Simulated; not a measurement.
# How Al(111) screens a field

Aim: image plane and induced charge of Al(111).

Calculated with an electronic-structure code; plane-wave DFT, PBE, built-in PAW.

Report form: the programs' logs are mostly left out.

## Step 1: Starting point

The cell holds 9 atoms: 9 Al. Cell: a = 2.864 Å, b = 2.864 Å, c = 36.706 Å, α = 90.0°, β = 90.0°, γ = 60.0°. Vacuum lies along c.

## Step 2: Single point, field 0

A sawtooth potential applies the field, turning back in the middle of the vacuum. With the dipole correction the typed value is the field outside the slab. The induced dipole is small, so the SCF threshold is tight.

The input, input.yaml:

```yaml
crystal:
  lattice:
    - [2.8637824638, 0.0, 0.0]
    - [1.4318912319, 2.4801083646, 0.0]
    - [0.0, 0.0, 36.7061487217]
  atoms:
    - { symbol: Al, position: [0.3333333333, 0.3333333333, 0.2451905284] }
    - { symbol: Al, position: [0.6666666667, 0.6666666667, 0.3088928963] }
    - { symbol: Al, position: [0.0, 0.0, 0.3725952642] }
    - { symbol: Al, position: [0.3333333333, 0.3333333333, 0.4362976321] }
    - { symbol: Al, position: [0.6666666667, 0.6666666667, 0.5] }
    - { symbol: Al, position: [0.0, 0.0, 0.5637023679] }
    - { symbol: Al, position: [0.3333333333, 0.3333333333, 0.6274047358] }
    - { symbol: Al, position: [0.6666666667, 0.6666666667, 0.6911071037] }
    - { symbol: Al, position: [0.0, 0.0, 0.7548094716] }
kpoints:
  mp_grid: { grid: [24, 24, 1] }
hamiltonian:
  xc: pbe
scf:
  occupations: { method: fermi_dirac, width: 0.1 }
  convergence: { dr2_threshold: 1.0e-10 }
efield:
  axis: 3
  dipole_correction: true
  ramp_position: 0.97
  ramp_width: 0.06
  amplitude: 0
output:
  forces: true
  write_potential: true
  write_density: true
  volumetric_format: npy
```

Run with:

```bash
$ dft run input.yaml --threads 2 --pin off --max-ram 3072MiB --backend cpu --events-out ev --progress --plain --runs-dir out
```

Wall time 8 s (2 threads of AMD EPYC 9R45, shared host); peak memory 0.67 GiB; 16 s of CPU time.

Numbers from this step:

```yaml
energy_at_zero_smearing: -4836.7948 eV
work_function_upper_face: 4.065 eV
dipole_along_the_normal: 1.61e-6 e·Å
```

Running mean over 2.338 Å of the planar mean; the ramp of the sawtooth is left out. Electron's electrostatic potential energy less the Fermi level against z:

| z (Å) | electron's electrostatic potential energy less the Fermi level (eV) |
| --- | --- |
| 4 | 4.06 |
| 5 | 4.06 |
| 6 | 3.97 |
| 7 | 2.96 |
| 8 | -1.33 |
| 9 | -4.38 |
| 10 | -4.56 |
| 11 | -4.59 |
| 12 | -4.59 |
| 13 | -4.59 |
| 14 | -4.59 |
| 15 | -4.59 |
| 16 | -4.59 |
| 17 | -4.59 |
| 18 | -4.59 |
| 19 | -4.59 |
| 20 | -4.59 |
| 21 | -4.59 |
| 22 | -4.59 |
| 23 | -4.59 |
| 24 | -4.59 |
| 25 | -4.59 |
| 26 | -4.59 |
| 27 | -4.55 |
| 28 | -3.99 |
| 29 | 0.0716 |
| 30 | 3.52 |
| 31 | 4.02 |
| 32 | 4.06 |
| 33 | 4.06 |

Force by atom:

| atom | x (eV/Å) | y (eV/Å) | z (eV/Å) | size |
| --- | --- | --- | --- | --- |
| Al1 | 0.0000 | 0.0000 | -0.0430 | 0.0430 |
| Al2 | 0.0000 | 0.0000 | 0.0711 | 0.0711 |
| Al3 | 0.0000 | 0.0000 | -0.0258 | 0.0258 |
| Al4 | 0.0000 | 0.0000 | 0.0130 | 0.0130 |
| Al5 | 0.0000 | 0.0000 | 0.0000 | 0.0000 |
| Al6 | 0.0000 | 0.0000 | -0.0130 | 0.0130 |
| Al7 | 0.0000 | 0.0000 | 0.0258 | 0.0258 |
| Al8 | 0.0000 | 0.0000 | -0.0711 | 0.0711 |
| Al9 | 0.0000 | 0.0000 | 0.0430 | 0.0430 |

The work function of the upper face is 4.06 eV.

## Step 3: Atoms held, field 0.05 V/Å

Edit input.yaml of step 2 so:

```diff
@@ -27,3 +27,3 @@
   ramp_width: 0.06
-  amplitude: 0
+  amplitude: 0.05
 output:
```

Run time: 9.4 s. Hardware: 2 threads; peak memory 0.62 GiB.

The dipole is 0.0435 e·Å.

## Step 4: Single point, field -0.05 V/Å

Edit input.yaml of step 3 so:

```diff
@@ -27,3 +27,3 @@
   ramp_width: 0.06
-  amplitude: 0.05
+  amplitude: -0.05
 output:
```

The job ended after 9.5 s (2 threads; peak memory 0.66 GiB).

The dipole is -0.0435 e·Å.

## Step 5: Single point, field 0.1 V/Å

Edit input.yaml of step 4 so:

```diff
@@ -27,3 +27,3 @@
   ramp_width: 0.06
-  amplitude: -0.05
+  amplitude: 0.1
 output:
```

Elapsed: 9.3 s, on 2 threads; peak memory 0.65 GiB; 18 s of CPU time.

The dipole is 0.0869 e·Å.

## Step 6: Atoms held, field -0.1 V/Å

Edit input.yaml of step 5 so:

```diff
@@ -27,3 +27,3 @@
   ramp_width: 0.06
-  amplitude: 0.1
+  amplitude: -0.1
 output:
```

Run time: 7.7 s. Hardware: 2 threads; peak memory 0.64 GiB.

The dipole is -0.0869 e·Å.

## Step 7: Atoms held, field 0.2 V/Å

Edit input.yaml of step 6 so:

```diff
@@ -27,3 +27,3 @@
   ramp_width: 0.06
-  amplitude: -0.1
+  amplitude: 0.2
 output:
```

The job ended after 9.1 s (2 threads; peak memory 0.62 GiB).

The dipole is 0.174 e·Å.

## Step 8: Atoms held, field -0.2 V/Å

Edit input.yaml of step 7 so:

```diff
@@ -27,3 +27,3 @@
   ramp_width: 0.06
-  amplitude: 0.2
+  amplitude: -0.2
 output:
```

Run time: 9.3 s. Hardware: 2 threads; peak memory 0.65 GiB.

The dipole is -0.174 e·Å.

## Step 9: Atoms held, field 0.4 V/Å

Edit input.yaml of step 8 so:

```diff
@@ -27,3 +27,3 @@
   ramp_width: 0.06
-  amplitude: -0.2
+  amplitude: 0.4
 output:
@@ -33 +33,2 @@
   volumetric_format: npy
+  elf: true
```

The job ended after 9.4 s (2 threads; peak memory 0.65 GiB; 19 s of CPU time).

Running mean over 2.338 Å of the planar mean, with the applied field; the ramp of the sawtooth is left out. Electron's electrostatic potential energy less the Fermi level against z:

| z (Å) | electron's electrostatic potential energy less the Fermi level (eV) |
| --- | --- |
| 4 | 2.77 |
| 5 | 3.16 |
| 6 | 3.46 |
| 7 | 2.76 |
| 8 | -1.37 |
| 9 | -4.38 |
| 10 | -4.56 |
| 11 | -4.59 |
| 12 | -4.59 |
| 13 | -4.59 |
| 14 | -4.59 |
| 15 | -4.59 |
| 16 | -4.59 |
| 17 | -4.59 |
| 18 | -4.59 |
| 19 | -4.59 |
| 20 | -4.59 |
| 21 | -4.59 |
| 22 | -4.59 |
| 23 | -4.59 |
| 24 | -4.59 |
| 25 | -4.59 |
| 26 | -4.59 |
| 27 | -4.55 |
| 28 | -3.98 |
| 29 | 0.154 |
| 30 | 3.83 |
| 31 | 4.68 |
| 32 | 5.11 |
| 33 | 5.51 |

The dipole is 0.348 e·Å.

## Step 10: The response

This step: plane-wave DFT, PBE, built-in PAW; screening of a field by a metal slab.

The dipoles give the slope, and the difference of two potentials shows where the field is screened.

This step gave:

- equivalent conductor thickness p/(ε₀AE): 22.15 Å
- distance between the outer atoms: 18.71 Å
- inner field over outer field: 3.32e-4
- image plane, upper face: 1.762 Å
- induced electrons on the upper face over ε₀E: -0.9960
- image plane, lower face: 1.761 Å
- induced electrons on the lower face over ε₀E: 0.9961

Table of dipole of the cell by applied field:

| applied field (V/Å) | dipole of the cell (e·Å) |
| --- | --- |
| -0.200 | -0.174 |
| -0.100 | -0.0869 |
| -0.050 | -0.0435 |
| 0.000 | 1.6e-6 |
| 0.050 | 0.0435 |
| 0.100 | 0.0869 |
| 0.200 | 0.174 |
| 0.400 | 0.348 |

Local field over the applied field, running mean. From the potentials at -0.05 and 0.05 V/Å; running mean over 2.338 Å. The local field over applied field by z:

| z (Å) | local field over applied field |
| --- | --- |
| 5 | 0.984 |
| 6 | 0.908 |
| 7 | 0.635 |
| 8 | 0.241 |
| 9 | 0.0156 |
| 10 | 0.00152 |
| 11 | -0.00251 |
| 12 | 0.00169 |
| 13 | -0.00174 |
| 14 | 0.00136 |
| 15 | -0.00135 |
| 16 | 6.5e-4 |
| 17 | -1.5e-5 |
| 18 | -1.1e-4 |
| 19 | 7.6e-4 |
| 20 | -7.7e-4 |
| 21 | 0.00107 |
| 22 | -0.00145 |
| 23 | 0.00102 |
| 24 | -7.4e-4 |
| 25 | -4.9e-4 |
| 26 | 0.00135 |
| 27 | -0.00559 |
| 28 | 0.0580 |
| 29 | 0.347 |
| 30 | 0.741 |
| 31 | 0.944 |
| 32 | 0.991 |

The induced electron density oscillates, so the rows of the table below give means over windows of 1 Å about each position, cut where the curve ends. Its maxima inside the range that stand out by 2 % of the span (Å: e/Å³ per V/Å): 7.6: 0.00371, 9.8: 4.6e-4, 11.6: 2.4e-4, 13.5: 1.8e-4, 15.3: 1.1e-4, 17.0: 8.7e-5, 18.8: 7.9e-5, 20.6: 1.1e-4, 22.3: 1.4e-4, 24.1: 1.9e-4, 25.8: 3.1e-4, 27.7: 8.9e-4. Its minima: 9.0: -8.9e-4, 10.9: -3.1e-4, 12.6: -2.0e-4, 14.4: -1.4e-4, 16.2: -1.1e-4, 17.9: -7.8e-5, 19.7: -8.6e-5, 21.4: -1.1e-4, 23.2: -1.7e-4, 25.1: -2.4e-4, 26.9: -4.6e-4, 29.1: -0.00371.

Electrons, planar mean, per unit field. The induced electron density by z; means over each step:

| z (Å) | induced electron density (e/Å³ per V/Å) |
| --- | --- |
| 5 | 9.9e-5 |
| 6 | 5.7e-4 |
| 7 | 0.00233 |
| 8 | 0.00279 |
| 9 | -4.3e-4 |
| 10 | 2.5e-4 |
| 11 | -1.3e-4 |
| 12 | 6.7e-5 |
| 13 | -2.9e-5 |
| 14 | 1.2e-6 |
| 15 | 2.3e-5 |
| 16 | -4.1e-5 |
| 17 | 4.3e-5 |
| 18 | -3.8e-5 |
| 19 | 2.8e-5 |
| 20 | -9.4e-6 |
| 21 | -1.3e-5 |
| 22 | 4.4e-5 |
| 23 | -7.9e-5 |
| 24 | 1.1e-4 |
| 25 | -1.3e-4 |
| 26 | 1.5e-4 |
| 27 | -1.6e-4 |
| 28 | -6.5e-5 |
| 29 | -0.00332 |
| 30 | -0.00164 |
| 31 | -3.5e-4 |
| 32 | -6.6e-5 |

By hand: between -0.05 and 0.05 V/Å the dipole changes by 0.08693 e·Å, a slope of 0.8693 e·Å²/V. A perfect conductor of thickness t has p = ε₀AEt, so t = 180.95 × 0.8693 / 7.102 = 22.15 Å (e/ε₀ = 180.95 V·Å, A in Å²). Less the 18.71 Å between the outer atoms, and halved, that puts each image plane 1.72 Å out.

The induced dipole is that of a conductor 22.15 Å thick.

## Step 11: Varying the input: efield.amplitude = 0.3

This step: plane-wave DFT, PBE, built-in PAW.

A run with a changed input: it repeats the earlier run at 0.05 V/Å with efield.amplitude from 0.05 to 0.3.

Edit input.yaml of step 9 so:

```diff
@@ -27,3 +27,3 @@
   ramp_width: 0.06
-  amplitude: 0.4
+  amplitude: 0.3
 output:
@@ -33,2 +33 @@
   volumetric_format: npy
-  elf: true
```

Elapsed: 8.8 s, on 2 threads; peak memory 0.65 GiB.

Numbers from this step:

| Item | Value |
| --- | --- |
| energy at zero smearing | -4836.8339 eV |
| dipole along the normal | 0.2609 e·Å |

Force by atom:

| atom | x (eV/Å) | y (eV/Å) | z (eV/Å) | size |
| --- | --- | --- | --- | --- |
| Al1 | 0.0000 | 0.0000 | -0.0419 | 0.0419 |
| Al2 | 0.0000 | 0.0000 | 0.0667 | 0.0667 |
| Al3 | 0.0000 | 0.0000 | -0.0240 | 0.0240 |
| Al4 | 0.0000 | 0.0000 | 0.0133 | 0.0133 |
| Al5 | 0.0000 | 0.0000 | -0.0013 | 0.0013 |
| Al6 | 0.0000 | 0.0000 | -0.0126 | 0.0126 |
| Al7 | 0.0000 | 0.0000 | 0.0275 | 0.0275 |
| Al8 | 0.0000 | 0.0000 | -0.0756 | 0.0756 |
| Al9 | 0.0000 | 0.0000 | 0.0478 | 0.0478 |

| quantity | this run | earlier run | difference |
| --- | --- | --- | --- |
| dipole along the normal (e·Å) | 0.2609 | 0.04346 | 0.22 |

The applied field differs, and the slope found earlier predicts a dipole of 0.261 e·Å; this run gives 0.261 e·Å, in line with it.

## Step 12: Varying the input

This step: plane-wave DFT, PBE, built-in PAW, but for the change named below.

Another changed input: it repeats the earlier run at 0.05 V/Å with hamiltonian.xc from pbe to pbesol and basis.ecutwfc to 250 eV.

Edit input.yaml of step 11 so:

```diff
@@ -18,3 +18,3 @@
 hamiltonian:
-  xc: pbe
+  xc: pbesol
 scf:
@@ -27,3 +27,3 @@
   ramp_width: 0.06
-  amplitude: 0.3
+  amplitude: 0.05
 output:
@@ -33 +33,3 @@
   volumetric_format: npy
+basis:
+  ecutwfc: "250 eV"
```

Run time: 4.7 s. Hardware: 2 threads; peak memory 0.45 GiB; 9.3 s of CPU time.

| quantity | this run | earlier run | difference |
| --- | --- | --- | --- |
| dipole along the normal (e·Å) | 0.04349 | 0.04346 | 2.8e-5 |

The dipole moves by under 0.5 % or 5e-5 e·Å. The run took 11 SCF cycles against 10.

The change did no harm here.

## Step 13: Results

```yaml
work_function: 4.06 eV
image_plane_upper_face: 1.76 Å
induced_electrons_on_the_upper_face_over_eps_0e: -0.996
equivalent_conductor_thickness_p_eps_0ae: 22.1 Å
inner_field_over_outer_field: 3.3e-4
```

In words: The induced charge has its centre 1.76 Å outside the outermost atoms; this is the plane from which a capacitor's gap or an image potential counts. The equivalent conductor thickness exceeds the distance between the outer atoms by 3.44 Å, about the sum of the two image-plane distances. In the middle of the slab the field is screened to under 0.5 % of its outer value. The atoms are held at bulk positions with the tabulated experimental lattice constant.

[Logs are printed without paths, hosts, clocks, repeated set-up lines and the standing remarks that a program may print on its own settings, such as how far it seeks lower states.]

[Hosts, paths, dates, database ids (printed as entryN), source tags and the programs' standing remarks are cut or masked in the printed files.]

[Maps of the electrostatic potential energy from the program leave out the sawtooth potential of an applied field or a dipole correction, so their vacuum need not be flat; planar profiles and work functions include it.]
